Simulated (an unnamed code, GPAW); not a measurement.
# A Ga chain with a Ti atom bridging one bond: relaxation, then transmission at several levels, part 4 of 4

How well does a Ga chain with a Ti atom bridging one bond conduct once its atoms have relaxed, and how much do cheaper levels lose?

GPAW 26.7.0 and the unnamed code; unnamed-code plane waves; relaxation of the junction with the lead ends held; PAW set soft_1 (the session's first sound run).

So far, transmission at the Fermi level (one spin): step 3 (plane-wave reference (PBE)) 1.02; step 5 (GPAW, szp: basis = "szp(dzp)", PBE, GPAW) 0.957; step 6 (minimal basis, PBE, GPAW) 0.929; step 7 (LDA in the dzp basis: xc = "LDA") 0.996; step 8 (the structure as built: geometry = "as built", PBE, GPAW) 1.89.

**11. Smearing 0.05, functional revPBE, basis szp(dzp): width = 0.05, xc = "revPBE" and basis = "szp(dzp)"**

Smearing helps the SCF of a metal converge, but it blurs occupations at band edges near the Fermi level. The functional moves levels against the Fermi level. A smaller basis is cheaper in every inversion.

This step: GPAW LCAO, PAW setups; Landauer transmission from Green's functions with principal layers (ASE), zero bias (GPAW 26.7.0).

Contents of run.py:

```python
import json
import numpy as np
from ase import Atoms
from ase.transport.calculators import TransportCalculator
from gpaw import GPAW, FermiDirac
from gpaw.lcao.tools import get_lcao_hamiltonian
from scipy.linalg import eigh

# The junction with lead layers at both ends, along the third cell vector
device = Atoms(
    ['Ga', 'Ga', 'Ga', 'Ga', 'Ga', 'Ga', 'Ti', 'Ga', 'Ga', 'Ga', 'Ga', 'Ga', 'Ga'],
    positions=[
        [4.50000, 4.50000, 1.27500],
        [4.50000, 4.50000, 3.82500],
        [4.50000, 4.50000, 6.37500],
        [4.50000, 4.50000, 8.92500],
        [3.70002, 3.97256, 11.58118],
        [4.40894, 4.37627, 14.11853],
        [6.45707, 4.65778, 15.44865],
        [4.44883, 4.41275, 16.85077],
        [3.50047, 4.61454, 19.32130],
        [4.50000, 4.50000, 21.87500],
        [4.50000, 4.50000, 24.42500],
        [4.50000, 4.50000, 26.97500],
        [4.50000, 4.50000, 29.52500]],
    cell=[[9.0, 0.0, 0.0], [0.0, 9.0, 0.0], [0.0, 0.0, 30.8]],
    pbc=True)

# One principal layer of the lead: the first 3 atoms of the device
lead = Atoms(
    ['Ga', 'Ga', 'Ga'],
    positions=[
        [4.50000, 4.50000, 1.27500],
        [4.50000, 4.50000, 3.82500],
        [4.50000, 4.50000, 6.37500]],
    cell=[[9.0, 0.0, 0.0], [0.0, 9.0, 0.0], [0.0, 0.0, 7.65]],
    pbc=True)

settings = dict(mode='lcao', basis='szp(dzp)', xc='revPBE', h=0.2,
                occupations=FermiDirac(0.05), maxiter=250,
                mixer=dict(beta=0.1, nmaxold=8, weight=100.0),
                convergence=dict(density=0.0001))
energies = np.arange(-2, 2 + 1e-9, 0.025)
eta = 0.0001
n1, n2 = 1, 1
# k and -k transmit alike, so half of the mesh across the current serves
mesh = [(i, j) for i in range(n1) for j in range(n2) if (i, j) <= (-i % n1, -j % n2)]
weights = np.array([1 if (i, j) == (-i % n1, -j % n2) else 2 for i, j in mesh]) / (n1 * n2)

# [... helper functions left out ...]
fermi_lead = ground_state(lead, (1, 1, 15), 'lead.txt')
fermi_device = ground_state(device, (1, 1, 3), 'device.txt')
# [... loop over the mesh left out, but for ...]
        # Shift the lead onto the potential of the device's first layer
        shift = ((H[:, 0, 0] - H0[:, 0, 0]) / S0[0, 0]).real.mean()
# [...]
kT = 8.617333e-5 * 300
bias = [0.1, 0.2, 0.5, 1.0, 1.5, 2.0]
# [... integrals and printing left out ...]
```

Started as:

```sh
> OMP_NUM_THREADS=1 OPENBLAS_NUM_THREADS=1 python run.py
```

What it wrote:

```text
basis functions: device 124, principal layer 27
Fermi level: lead -3.1114 eV, device -2.8061 eV; lead shifted by -0.0172 eV
largest coupling past the next layer 5.83e-05 eV, largest misfit of the first layer 0.049 eV
  E-E_F (eV)   T (one spin)  [channel counts left out]
    -2.000    1.7733e-01
    -1.975    1.7307e-01
    -1.950    1.6862e-01
    -1.925    1.6389e-01
    -1.900    1.5882e-01
    -1.875    1.5326e-01
    -1.850    1.4709e-01
    -1.825    1.4009e-01
    -1.800    1.3203e-01
    -1.775    1.2254e-01
    -1.750    1.1112e-01
    -1.725    9.7075e-02
    -1.700    7.9312e-02
    -1.675    5.6138e-02
    -1.650    2.4724e-02
    -1.625    2.8276e-07
[...]
1.825    1.6997e+00
     1.850    1.6465e+00
     1.875    1.5908e+00
     1.900    1.5336e+00
     1.925    1.4764e+00
     1.950    1.4204e+00
     1.975    1.3669e+00
     2.000    1.3171e+00
conductance at 300 K: 1.0929 G0 a cell; thermopower -13.71 uV/K
current from the zero-bias T(E) at 0.1 V: 8.4106 uA
current from the zero-bias T(E) at 0.2 V: 16.293 uA
current from the zero-bias T(E) at 0.5 V: 33.843 uA
current from the zero-bias T(E) at 1.0 V: 57.796 uA
current from the zero-bias T(E) at 1.5 V: 79.22 uA
current from the zero-bias T(E) at 2.0 V: 113.74 uA
```

Numbers from this step:

```yaml
conductance: 1.093 G₀
thermopower: -13.71 μV/K
largest_coupling_past_the_next_principal_layer: 5.83e-5 eV
largest_misfit_of_the_first_principal_layer: 0.04893 eV
shift_that_aligns_the_lead: -0.01722 eV
basis_functions_of_the_junction: 124
basis_functions_of_a_principal_layer: 27
transmission_at_the_fermi_level_one_spin: 1.089
```

One spin. Transmission, zone mean against energy, zero at the Fermi level:

```tsv
energy (eV)	transmission, zone mean
-2.000	0.177
-1.800	0.132
-1.600	7.3e-8
-1.400	0.630
-1.200	0.485
-1.000	0.554
-0.800	0.718
-0.600	0.885
-0.400	0.990
-0.200	0.935
0.000	1.09
0.050	1.33
0.200	0.389
0.375	0.721
0.400	0.103
0.600	0.251
0.800	0.763
1.000	1.64
1.200	1.79
1.400	1.93
1.550	1.98
1.600	1.98
1.800	1.75
2.000	1.32
```

Not self-consistent under bias; the bias window is split evenly. Table of current through one cell, from the zero-bias transmission by bias:

```tsv
bias (V)	current through one cell, from the zero-bias transmission (μA)
0.100	8.41
0.200	16.3
0.500	33.8
1.000	57.8
1.500	79.2
2.000	114
```

Table of transmission of the three most open eigenchannels by energy, zero at the Fermi level:

```tsv
energy (eV)	channel 1	channel 2	channel 3
-2.000	0.177	0	0
-1.800	0.132	0	0
-1.600	7.3e-8	0	0
-1.400	0.630	0	0
-1.200	0.485	0	0
-1.000	0.554	0	0
-0.800	0.718	0	0
-0.600	0.885	0	0
-0.400	0.990	0	0
-0.200	0.884	0.0415	0.00931
0.000	0.702	0.347	0.0397
0.200	0.226	0.120	0.0436
0.400	0.0910	0.0109	0.00115
0.600	0.131	0.0962	0.0234
0.800	0.387	0.245	0.130
1.000	0.986	0.502	0.152
1.200	0.964	0.730	0.0952
1.400	0.973	0.913	0.0408
1.600	0.993	0.977	0.00638
1.800	0.956	0.791	0.00246
2.000	0.749	0.551	0.0171
```

The conductance, 1.09 G₀, lies 8.5 % above that of the dzp run.

**12. What came out**

```json
{
 "conductance": "1.01 G₀",
 "transmission at the Fermi level, mean of the spins": "0.967",
 "thermopower": "-14.7 μV/K"
}
```

In the dzp basis the junction conducts 1.01 G₀ at 300 K, with T = 0.967 a spin at the Fermi level; the sz basis reaches that conductance within 10 %. Relaxation moved atoms by up to 1.0 Å and took the conductance from 1.86 to 1.01 G₀, as a ratio a larger change than the step from dzp to the minimal basis. Plane waves (PBE) give T = 1.02 there. At the Fermi level the three most open eigenchannels pass 0.58, 0.35 and 0.033. The negative thermopower says that the thermally weighted transmission is larger above the Fermi level, as for electron-like transport. Measured against the first run (pw-pbe), the nearest curve is that of dzp (r.m.s. 0.075) and the farthest that of asbuilt (0.55). The leads kept an estimated spacing and the cell its length, so the junction may be under some tension or compression. The run had no spin polarisation, so a magnetic state, which chains and small molecules with open shells often have, wasn't tested. An evenly spaced straight chain is an idealisation: free chains tend to dimerise, zigzag or, where a band edge lies near the Fermi level, turn magnetic. The currents use the zero-bias T(E) throughout, which holds only while the bias is small against the distance to the nearest feature.

[Logs are printed without paths, hosts, clocks, repeated set-up lines and the standing remarks that a program may print on its own settings, such as how far it seeks lower states.]

[Hosts, paths, dates, database ids (printed as entryN), source tags and the programs' standing remarks are cut or masked in the printed files.]
